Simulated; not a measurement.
# 1T-HfO2 on NbC(111): work function and capacitance, part 2 of 6

How does 1T-HfO2 on NbC(111) act as a gate dielectric or work-function layer?

Plane-wave DFT, PBEsol, built-in PAW (the session's first sound run).

So far, work function, upper face (eV): step 2 (the bare metal) 4.42.

## 3. Film on the metal, relaxed, 10 atoms, units 1

System of this step: 1 unit of 1T-HfO2 on NbC(111). The cell holds 10 atoms: 4 Nb, 3 C, 2 O and 1 Hf. Cell: a = 3.240 Å, b = 3.240 Å, c = 31.209 Å, α = 90.0°, β = 90.0°, γ = 120.0°. Regions: metal, 7 atoms (4 Nb and 3 C); film, 3 atoms (2 O and 1 Hf). Vacuum lies along c.

The structure is relaxed first, because levels and dipoles at a surface follow the positions of the outer atoms.

Contents of input.yaml:

```yaml
crystal:
  lattice:
    - [3.24, 0.0, 0.0]
    - [-1.62, 2.8059223083, 0.0]
    - [0.0, 0.0, 31.2090170808]
  atoms:
    - { symbol: Nb, position: [0.66666667, 0.33333333, 0.2883781946] }
    - { symbol: C, position: [0.0, 0.0, 0.328913628] }
    - { symbol: Nb, position: [0.33333333, 0.66666667, 0.3694490614] }
    - { symbol: C, position: [0.66666667, 0.33333333, 0.4099844948] }
    - { symbol: Nb, position: [0.0, 0.0, 0.4505199283] }
    - { symbol: C, position: [0.33333333, 0.66666667, 0.4910553617] }
    - { symbol: Nb, position: [0.66666667, 0.33333333, 0.5315907951] }
    - { symbol: O, position: [3.3e-09, 0.9999999967, 0.6309210621] }
    - { symbol: Hf, position: [0.3333333333, 0.6666666667, 0.6712714338] }
    - { symbol: O, position: [0.6666666633, 0.3333333367, 0.7116218054] }
kpoints:
  mp_grid: { grid: [12, 12, 1] }
hamiltonian:
  xc: pbesol
scf:
  occupations: { method: fermi_dirac, width: 0.1 }
  convergence: { dr2_threshold: 1.0e-09 }
efield:
  axis: 3
  dipole_correction: true
  ramp_position: 0.97
  ramp_width: 0.06
relax:
  f_tol: 0.005
  max_steps: 90
  constraints: [{ sites: [0, 1, 2] }]
output:
  write_potential: true
  write_density: true
  volumetric_format: npy
```

On the command line:

```
dft run input.yaml --threads 8 --pin off --max-ram 12288MiB --backend cpu --events-out ev --progress --plain --runs-dir out
```

Numbers of over 12 decimals in the logs are rounded to 6 here.

Log:

```text
[...]
Crystal: 10 atoms, lattice volume = 283.727 Å³
Basis set: ecut = 420 eV, 5697 PW (Γ), exchange–correlation on 48×48×432 points (8 copies of the dense FFT grid, shifted against one another)
Bands: 62, of which v1, the nominal top of the filled ones, is band 51 counted from 1 (50 counted from 0)
Symmetry: 6 space group operations
[...]
k-points: 19 of 144 (time reversal used)
[...]
SCF iter   1: F=—  HF=-35446.187409 eV  |F-HF|=—  |Δ(HF+E_count)|=         —  Δρ=1.15e-2  dr2=2.46e0  ethr=1.77e-3  p=-0.082 e·Å  D=-5.24e-2 V/Å  ΔV_dip=1.64 eV  dr2_dipole=1.84e-1  V_vac-E_F(+/−)=6.49/4.85 eV  ⟨swp⟩=7.8  Hψ=5549  notcnv=0
[...]
SCF iter  13: F=-35446.049156 eV  HF=-35446.049156 eV  |F-HF|=1.24e-8  |Δ(HF+E_count)|=   5.19e-8  Δρ=3.60e-7  dr2=3.08e-10  ethr=1.00e-12  p=-0.065 e·Å  D=-4.12e-2 V/Å  ΔV_dip=1.29 eV  dr2_dipole=4.46e-12  V_vac-E_F(+/−)=5.81/4.52 eV  ⟨swp⟩=7.5  Hψ=8523  notcnv=0
SCF 1 converged in 13 iterations: F = -35446.049156 eV  dr2 = 3.08e-10
[...]
relax step   1: F+E_penalty+E_count = -35446.04915646 eV  Δ(F+E_penalty+E_count) = +0.000e0 eV  max|allowed force component| = 4.265e0 eV/Å  Δτ_max = 0.0000 Å  (13 SCF iters, accepted)
[...]
SCF iter  15: F=-35447.313152 eV  HF=-35447.313152 eV  |F-HF|=4.00e-10  |Δ(HF+E_count)|=   1.24e-9  Δρ=2.55e-7  dr2=3.66e-10  ethr=1.00e-12  p=0.020 e·Å  D=1.30e-2 V/Å  ΔV_dip=-0.41 eV  dr2_dipole=3.06e-11  V_vac-E_F(+/−)=4.12/4.52 eV  ⟨swp⟩=9.0  Hψ=7954  notcnv=0
SCF 2 converged in 15 iterations: F = -35447.313152 eV  dr2 = 3.66e-10
relax step   2: F+E_penalty+E_count = -35447.31315150 eV  Δ(F+E_penalty+E_count) = -1.264e0 eV  max|allowed force component| = 2.157e0 eV/Å  Δτ_max = 0.1950 Å  (15 SCF iters, accepted)
[...]
SCF iter  12: F=-35447.582739 eV  HF=-35447.582739 eV  |F-HF|=2.33e-10  |Δ(HF+E_count)|=   1.24e-9  Δρ=3.07e-7  dr2=4.15e-10  ethr=1.00e-12  p=0.019 e·Å  D=1.18e-2 V/Å  ΔV_dip=-0.37 eV  dr2_dipole=1.63e-12  V_vac-E_F(+/−)=4.18/4.54 eV  ⟨swp⟩=7.3  Hψ=8396  notcnv=0
SCF 3 converged in 12 iterations: F = -35447.582739 eV  dr2 = 4.15e-10
relax step   3: F+E_penalty+E_count = -35447.58273917 eV  Δ(F+E_penalty+E_count) = -2.696e-1 eV  max|allowed force component| = 5.600e-1 eV/Å  Δτ_max = 0.1986 Å  (12 SCF iters, accepted)
[...]
relax step   4: F+E_penalty+E_count = -35447.60005370 eV  Δ(F+E_penalty+E_count) = -1.731e-2 eV  max|allowed force component| = 1.770e-1 eV/Å  Δτ_max = 0.0469 Å  (10 SCF iters, accepted)
[...]
relax step   5: F+E_penalty+E_count = -35447.60164972 eV  Δ(F+E_penalty+E_count) = -1.596e-3 eV  max|allowed force component| = 1.125e-2 eV/Å  Δτ_max = 0.0114 Å  (9 SCF iters, accepted)
[...]
relax step   6: F+E_penalty+E_count = -35447.60207801 eV  Δ(F+E_penalty+E_count) = -4.283e-4 eV  max|allowed force component| = 1.340e-2 eV/Å  Δτ_max = 0.0383 Å  (11 SCF iters, accepted)
[...]
relax step   7: F+E_penalty+E_count = -35447.60325838 eV  Δ(F+E_penalty+E_count) = -1.180e-3 eV  max|allowed force component| = 4.093e-2 eV/Å  Δτ_max = 0.1975 Å  (14 SCF iters, accepted)
[...]
relax step   8: F+E_penalty+E_count = -35447.60332003 eV  Δ(F+E_penalty+E_count) = -6.165e-5 eV  max|allowed force component| = 6.426e-3 eV/Å  Δτ_max = 0.0315 Å  (11 SCF iters, accepted)
SCF iter   1: F=—  HF=-35447.603388 eV  |F-HF|=—  |Δ(HF+E_count)|=         —  Δρ=3.07e-5  dr2=1.56e-5  ethr=1.41e-8  p=0.025 e·Å  D=1.63e-2 V/Å  ΔV_dip=-0.51 eV  dr2_dipole=5.23e-6  V_vac-E_F(+/−)=4.04/4.55 eV  ⟨swp⟩=2.4  Hψ=2150  notcnv=0
[...]
SCF iter   7: F=-35447.603322 eV  HF=-35447.603322 eV  |F-HF|=2.91e-11  |Δ(HF+E_count)|=   1.32e-9  Δρ=2.33e-7  dr2=2.88e-10  ethr=1.00e-12  p=0.026 e·Å  D=1.64e-2 V/Å  ΔV_dip=-0.51 eV  dr2_dipole=2.89e-11  V_vac-E_F(+/−)=4.04/4.55 eV  ⟨swp⟩=8.4  Hψ=7199  notcnv=0
SCF 9 converged in 7 iterations: F = -35447.603322 eV  dr2 = 2.88e-10
relax step   9: F+E_penalty+E_count = -35447.60332186 eV  Δ(F+E_penalty+E_count) = -1.838e-6 eV  max|allowed force component| = 6.791e-4 eV/Å  Δτ_max = 0.0004 Å  (7 SCF iters, accepted)
NSCF: frozen V_eff on 19 k-points
[...]
SCF converged after 7 iterations
Free energy (F): -35447.603322 eV
[...]
Internal energy: -35447.473608 eV  (E = F + TS)
E sigma→0 (E₀):  -35447.538465 eV
Entropy (-TS):   -0.129714 eV (-12.971 meV/atom)
Fermi energy:    5.250603 eV
Dipole field:    D = 0.016371 V/Å  (p = 0.025669 e·Å, saw-weighted, corrected)
Work function:   Φ+ = 4.0354 eV   Φ− = 4.5463 eV
[...]
--- Forces (eV/Å), atoms counted from 1 ---
  atom   1  Nb     0.00000000    -0.00000000     2.16402871
  atom   2  C     -0.00000000     0.00000000    -1.41456905
  atom   3  Nb    -0.00000000     0.00000000    -0.74916445
  atom   4  C      0.00000000    -0.00000000    -0.00020395
  atom   5  Nb     0.00000000    -0.00000000    -0.00002824
  atom   6  C      0.00000000    -0.00000000     0.00059745
  atom   7  Nb     0.00000000     0.00000000    -0.00067906
  atom   8  O      0.00000000     0.00000000     0.00005785
  atom   9  Hf     0.00000000    -0.00000000     0.00029993
  atom  10  O      0.00000000    -0.00000000    -0.00034420
  max |Σ_I F_I| component: 5.02e-6 eV/Å
--- Band table (eV; the first three rows and the last of 19) ---
  k-point 0: bands = [... 47 lower, 4.2705, 4.2705, 4.4926, 4.8626, 4.9376, 5.3364, 5.3364, 6.0022, ... 7 higher]
  k-point 1: bands = [... 47 lower, 4.0417, 4.4557, 4.4794, 4.9085, 4.9529, 5.3636, 5.3775, 5.7939, ... 7 higher]
  k-point 2: bands = [... 47 lower, 3.4735, 4.4266, 4.6109, 4.9271, 5.0377, 5.4966, 5.6059, 5.9078, ... 7 higher]
  k-point 18: bands = [... 47 lower, 4.3728, 4.5976, 4.8221, 4.8957, 5.9408, 6.3889, 6.6787, 6.7534, ... 7 higher]
--- Relaxed structure (9 steps of the walk, 9 accepted, 0 SCFs on fresh bases) ---
  F+E_penalty+E_count = -35447.60332186 eV   max|allowed force component| = 6.791e-4 eV/Å
  atoms:
    - { symbol: Nb, position: [0.666667, 0.333333, 0.2883781946] }
    - { symbol: C, position: [7.181830025574005e-18, -6.291263798282073e-17, 0.328913628] }
    - { symbol: Nb, position: [0.333333, 0.666667, 0.3694490614] }
    - { symbol: C, position: [0.666667, 0.333333, 0.410358] }
    - { symbol: Nb, position: [8.340291949796784e-18, -6.291263798282073e-17, 0.451458] }
    - { symbol: C, position: [0.333333, 0.666667, 0.493451] }
    - { symbol: Nb, position: [0.666667, 0.333333, 0.527350] }
    - { symbol: O, position: [-1.1102230246251565e-16, 1.000000, 0.633246] }
    - { symbol: Hf, position: [0.333333, 0.666667, 0.663738] }
    - { symbol: O, position: [0.666667, 0.333333, 0.694304] }
```

Elapsed: 86 s, on 8 threads of Arm Neoverse N1, shared host; peak memory 1.3 GiB; 11 min of CPU time.

Step by step:

```csv
step,energy less that of the first step (eV),largest force component (eV/Å)
1,0.0000,4.2647
2,-1.2640,2.1569
3,-1.5336,0.5600
4,-1.5509,0.1770
5,-1.5525,0.0112
6,-1.5529,0.0134
7,-1.5541,0.0409
8,-1.5542,0.0064
9,-1.5542,0.0007
```

Forces are held to the 6 operations that the run works with; a distortion that breaks them can't arise in this run.

The atoms that moved most (Å):

```csv
atom,dx,dy,dz,length
O10,0.000,0.000,-0.540,0.540
Hf9,0.000,0.000,-0.235,0.235
Nb7,0.000,0.000,-0.132,0.132
C6,0.000,0.000,0.075,0.075
O8,0.000,0.000,0.073,0.073
Nb5,0.000,0.000,0.029,0.029
C4,0.000,0.000,0.012,0.012
```

Numbers from this step:

```
energy at zero smearing        : -35447.5385 eV
work function, upper face      : 4.035 eV
work function, lower face      : 4.546 eV
dipole along the normal        : 0.02567 e·Å
step between the vacuum levels : -0.5109 eV
```

Running mean over 2.53 and then 5.419 Å of the planar mean; the ramp of the sawtooth is left out. Table of electron's electrostatic potential energy less the Fermi level by z:

z (Å), electron's electrostatic potential energy less the Fermi level (eV) and a bar from the least value:
```
        4        4.5 ##############################
        5        3.9 #############################
        6        2.0 #########################
        7       -0.8 ####################
        8       -3.8 ###############
        9       -6.8 ##########
       10       -9.6 ####
       11      -11.3 #
       12      -11.8 
       13      -12.1 
       14      -12.0 
       15      -11.0 ##
       16       -8.9 ######
       17       -7.4 ########
       18       -7.0 #########
       19       -6.6 ##########
       20       -5.5 ############
       21       -4.6 ##############
       22       -3.6 ###############
       23       -1.5 ###################
       24        1.4 ########################
       25        3.3 ############################
       26        4.0 #############################
       27        4.0 #############################
       28        4.1 #############################
```

The relaxation took 9 steps and lowered the energy by 1.6 eV; the largest force on the free atoms ends at 6.8e-4 eV/Å.

The work function is now 4.04 eV, -0.38 eV from the bare metal.

## 4. Atoms held, 10 atoms, units 1, field 0.1 V/Å

A sawtooth potential applies the field, turning back in the middle of the vacuum. With the dipole correction the typed value is the field outside the slab. The induced dipole is small, so the SCF threshold is tight.

Contents of input.yaml:

```yaml
crystal:
  lattice:
    - [3.24, 0.0, 0.0]
    - [-1.62, 2.8059223083, 0.0]
    - [0.0, 0.0, 31.2090170808]
  atoms:
    - { symbol: Nb, position: [0.6666666667, 0.3333333333, 0.2883781946] }
    - { symbol: C, position: [0.0, 0.0, 0.328913628] }
    - { symbol: Nb, position: [0.3333333333, 0.6666666667, 0.3694490614] }
    - { symbol: C, position: [0.6666666667, 0.3333333333, 0.4103583314] }
    - { symbol: Nb, position: [0.0, 0.0, 0.4514580671] }
    - { symbol: C, position: [0.3333333333, 0.6666666667, 0.4934512551] }
    - { symbol: Nb, position: [0.6666666667, 0.3333333333, 0.5273496785] }
    - { symbol: O, position: [0.0, 1.0, 0.6332459303] }
    - { symbol: Hf, position: [0.3333333333, 0.6666666667, 0.6637376462] }
    - { symbol: O, position: [0.6666666667, 0.3333333333, 0.6943042573] }
kpoints:
  mp_grid: { grid: [12, 12, 1] }
hamiltonian:
  xc: pbesol
scf:
  occupations: { method: fermi_dirac, width: 0.1 }
  convergence: { dr2_threshold: 1.0e-10 }
efield:
  axis: 3
  dipole_correction: true
  ramp_position: 0.97
  ramp_width: 0.06
  amplitude: 0.1
output:
  write_potential: true
  write_density: true
  volumetric_format: npy
```

Log:

```text
[...]
Crystal: 10 atoms, lattice volume = 283.727 Å³
Basis set: ecut = 420 eV, 5697 PW (Γ)
Bands: 62, of which v1, the nominal top of the filled ones, is band 51 counted from 1 (50 counted from 0)
Symmetry: 6 space group operations
[...]
k-points: 19 of 144 (time reversal used)
[...]
SCF iter   1: F=—  HF=-35464.516904 eV  |F-HF|=—  |Δ(HF+E_count)|=         —  Δρ=1.20e-1  dr2=9.70e1  ethr=3.10e-3  p=0.077 e·Å  D=4.92e-2 V/Å  ΔV_dip=-1.53 eV  dr2_dipole=1.89e0  V_vac-E_F(+/−)=6.73/5.40 eV  ⟨swp⟩=8.2  Hψ=5845  notcnv=0
[...]
SCF iter  19: F=-35447.609615 eV  HF=-35447.609615 eV  |F-HF|=0.00e0  |Δ(HF+E_count)|=  6.55e-11  Δρ=5.59e-8  dr2=4.01e-11  ethr=1.00e-12  p=0.100 e·Å  D=6.37e-2 V/Å  ΔV_dip=-1.99 eV  dr2_dipole=2.80e-12  V_vac-E_F(+/−)=4.84/3.96 eV  ⟨swp⟩=11.4  Hψ=3690  notcnv=0
SCF 1 converged in 19 iterations: F = -35447.609615 eV  dr2 = 4.01e-11
[...]
SCF converged after 19 iterations
Free energy (F): -35447.609615 eV
[...]
Internal energy: -35447.479905 eV  (E = F + TS)
E sigma→0 (E₀):  -35447.544760 eV
Entropy (-TS):   -0.129711 eV (-12.971 meV/atom)
Fermi energy:    5.170598 eV
Dipole field:    D = 0.063687 V/Å  (p = 0.099859 e·Å, saw-weighted, corrected)
Work function:   not extracted (applied field tilts the vacuum); planar V_es + V_field profile in the machine report
[...]
--- Band table (eV; the first three rows and the last of 19) ---
  k-point 0: bands = [... 47 lower, 4.1905, 4.1905, 4.4110, 4.7650, 4.8711, 5.2565, 5.2565, 5.9223, ... 7 higher]
  k-point 1: bands = [... 47 lower, 3.9619, 4.3757, 4.3958, 4.8326, 4.8644, 5.2837, 5.3008, 5.7129, ... 7 higher]
  k-point 2: bands = [... 47 lower, 3.3936, 4.3446, 4.5302, 4.8470, 4.9568, 5.4164, 5.5259, 5.8279, ... 7 higher]
  k-point 18: bands = [... 47 lower, 4.2929, 4.5177, 4.7437, 4.8156, 5.8610, 6.3634, 6.6056, 6.6730, ... 7 higher]
```

It took 19 s on 8 threads; peak memory 1.2 GiB.

The column dr2 measures how far the density is from self-consistency, as an energy; F and HF (Harris–Foulkes) agree once it is small.

This step gave:

| Item | Value |
| --- | --- |
| energy at zero smearing | -35447.5448 eV |
| dipole along the normal | 0.09986 e·Å |

The dipole is 0.0999 e·Å.

## 5. Single point, 10 atoms, units 1, field -0.1 V/Å

Edit input.yaml of step 4 so:

```diff
@@ -28,3 +28,3 @@
   ramp_width: 0.06
-  amplitude: 0.1
+  amplitude: -0.1
 output:
```

Log:

```text
[...]
Crystal: 10 atoms, lattice volume = 283.727 Å³
Basis set: ecut = 420 eV, 5697 PW (Γ)
Bands: 62, of which v1, the nominal top of the filled ones, is band 51 counted from 1 (50 counted from 0)
Symmetry: 6 space group operations
[...]
k-points: 19 of 144 (time reversal used)
[...]
SCF iter   1: F=—  HF=-35464.537145 eV  |F-HF|=—  |Δ(HF+E_count)|=         —  Δρ=1.20e-1  dr2=9.79e1  ethr=3.10e-3  p=-0.077 e·Å  D=-4.92e-2 V/Å  ΔV_dip=1.54 eV  dr2_dipole=1.92e0  V_vac-E_F(+/−)=5.35/6.61 eV  ⟨swp⟩=8.1  Hψ=5813  notcnv=0
[...]
SCF iter  18: F=-35447.604478 eV  HF=-35447.604478 eV  |F-HF|=1.67e-10  |Δ(HF+E_count)|=  5.17e-10  Δρ=9.37e-8  dr2=4.61e-11  ethr=1.00e-12  p=-0.048 e·Å  D=-3.09e-2 V/Å  ΔV_dip=0.97 eV  dr2_dipole=1.09e-11  V_vac-E_F(+/−)=3.25/5.09 eV  ⟨swp⟩=11.1  Hψ=4025  notcnv=0
SCF 1 converged in 18 iterations: F = -35447.604478 eV  dr2 = 4.61e-11
[...]
SCF converged after 18 iterations
Free energy (F): -35447.604478 eV
[...]
Internal energy: -35447.474736 eV  (E = F + TS)
E sigma→0 (E₀):  -35447.539607 eV
Entropy (-TS):   -0.129743 eV (-12.974 meV/atom)
Fermi energy:    5.328981 eV
Dipole field:    D = -0.030928 V/Å  (p = -0.048494 e·Å, saw-weighted, corrected)
Work function:   not extracted (applied field tilts the vacuum); planar V_es + V_field profile in the machine report
[...]
--- Band table (eV; the first three rows and the last of 19) ---
  k-point 0: bands = [... 47 lower, 4.3488, 4.3488, 4.5722, 4.9575, 5.0041, 5.4148, 5.4148, 6.0805, ... 7 higher]
  k-point 1: bands = [... 47 lower, 4.1198, 4.5340, 4.5611, 4.9813, 5.0415, 5.4419, 5.4530, 5.8733, ... 7 higher]
  k-point 2: bands = [... 47 lower, 3.5518, 4.5067, 4.6901, 5.0055, 5.1169, 5.5750, 5.6842, 5.9864, ... 7 higher]
  k-point 18: bands = [... 47 lower, 4.4510, 4.6758, 4.8987, 4.9742, 6.0189, 6.4121, 6.7526, 6.8321, ... 7 higher]
```

The job ended after 18 s (8 threads; peak memory 1.2 GiB; 2.3 min of CPU time).

Numbers from this step:

| Property | Result |
| --- | --- |
| energy at zero smearing | -35447.5396 eV |
| dipole along the normal | -0.04849 e·Å |

The dipole is -0.0485 e·Å.

## 6. Response with the atoms held, 10 atoms, units 1

This step: plane-wave DFT, PBEsol, built-in PAW; a film on a metal in a field, atoms held.

The two fields give this film's response with the atoms held: the electronic part.

This step gave:

```yaml
equivalent_conductor_thickness_p_eps_0ae: 14.76 Å
distance_between_the_outer_atoms: 12.67 Å
vacuum_equivalent_thickness: 0.07364 Å
film_thickness: 5.210 Å
```

Local field over the applied field, running mean. From the potentials at -0.1 and 0.1 V/Å; running mean over 2.53 and then 5.419 Å. The local field over applied field by z:

z (Å), local field over applied field and a bar from the least value:
```
      4.5      0.841 ##########################
      5.0      0.828 ##########################
      5.5      0.749 #######################
      6.0      0.658 ####################
      6.5      0.564 #################
      7.0      0.470 ###############
      7.5      0.379 ############
      8.0      0.291 #########
      8.5      0.207 #######
      9.0      0.133 ####
      9.5      0.072 ##
     10.0      0.030 #
     10.5      0.006 
     11.0     -0.004 
     11.5     -0.004 
     12.0     -0.001 
     12.5      0.001 
     13.0      0.001 
     13.5     -0.001 
     14.0     -0.003 
     14.5     -0.002 
     15.0      0.005 
     15.5      0.019 #
     16.0      0.038 #
     16.5      0.059 ##
     17.0      0.080 ###
     17.5      0.097 ###
     18.0      0.112 ####
     18.5      0.130 ####
     19.0      0.158 #####
     19.5      0.198 ######
     20.0      0.249 ########
     20.5      0.309 ##########
     21.0      0.375 ############
     21.5      0.443 ##############
     22.0      0.512 ################
     22.5      0.584 ##################
     23.0      0.659 ####################
     23.5      0.736 #######################
     24.0      0.810 #########################
     24.5      0.875 ###########################
     25.0      0.926 #############################
     25.5      0.962 ##############################
     26.0      0.971 ##############################
     26.5      0.930 #############################
```

Electrons, planar mean, per unit field. The induced electron density by z:

z (Å), induced electron density (e/Å³ per V/Å) and a bar from the least value:
```
      4.5    0.00008 ###############
      5.0    0.00019 ###############
      5.5    0.00044 ################
      6.0    0.00097 ##################
      6.5    0.00190 ######################
      7.0    0.00306 ###########################
      7.5    0.00369 ##############################
      8.0    0.00234 ########################
      8.5   -0.00122 #########
      9.0   -0.00032 #############
      9.5   -0.00026 #############
     10.0    0.00004 ##############
     10.5    0.00002 ##############
     11.0    0.00004 ##############
     11.5    0.00000 ##############
     12.0    0.00001 ##############
     12.5   -0.00004 ##############
     13.0    0.00005 ##############
     13.5   -0.00002 ##############
     14.0    0.00005 ##############
     14.5   -0.00011 ##############
     15.0   -0.00002 ##############
     15.5    0.00006 ##############
     16.0    0.00023 ###############
     16.5    0.00033 ################
     17.0    0.00035 ################
     17.5   -0.00201 ######
     18.0   -0.00208 #####
     18.5   -0.00065 ###########
     19.0    0.00107 ###################
     19.5    0.00032 ################
     20.0    0.00112 ###################
     20.5    0.00012 ###############
     21.0   -0.00023 #############
     21.5   -0.00174 #######
     22.0   -0.00221 #####
     22.5   -0.00332 
     23.0   -0.00165 #######
     23.5   -0.00058 ############
     24.0   -0.00018 #############
     24.5   -0.00005 ##############
     25.0   -0.00002 ##############
     25.5    0.00000 ##############
     26.0    0.00000 ##############
     26.5    0.00000 ##############
```

By hand: between -0.1 and 0.1 V/Å the dipole changes by 0.1484 e·Å, a slope of 0.7418 e·Å²/V. A perfect conductor of thickness t has p = ε₀AEt, so t = 180.95 × 0.7418 / 9.091 = 14.76 Å (e/ε₀ = 180.95 V·Å, A in Å²).

From the metal's top layer to the film's top atom it is 5.2 Å, gap included. Seen from far outside, the potential is that of a bare conductor whose surface lies 0.07 Å under the top atom: the vacuum-equivalent thickness, 0.07 Å.

(Continued in part 3 of 6.)

[Logs are printed without paths, hosts, clocks, repeated set-up lines and the standing remarks that a program may print on its own settings, such as how far it seeks lower states.]

[Hosts, paths, dates, database ids (printed as entryN), source tags and the programs' standing remarks are cut or masked in the printed files.]

[Maps of the electrostatic potential energy from the program leave out the sawtooth potential of an applied field or a dipole correction, so their vacuum need not be flat; planar profiles and work functions include it.]
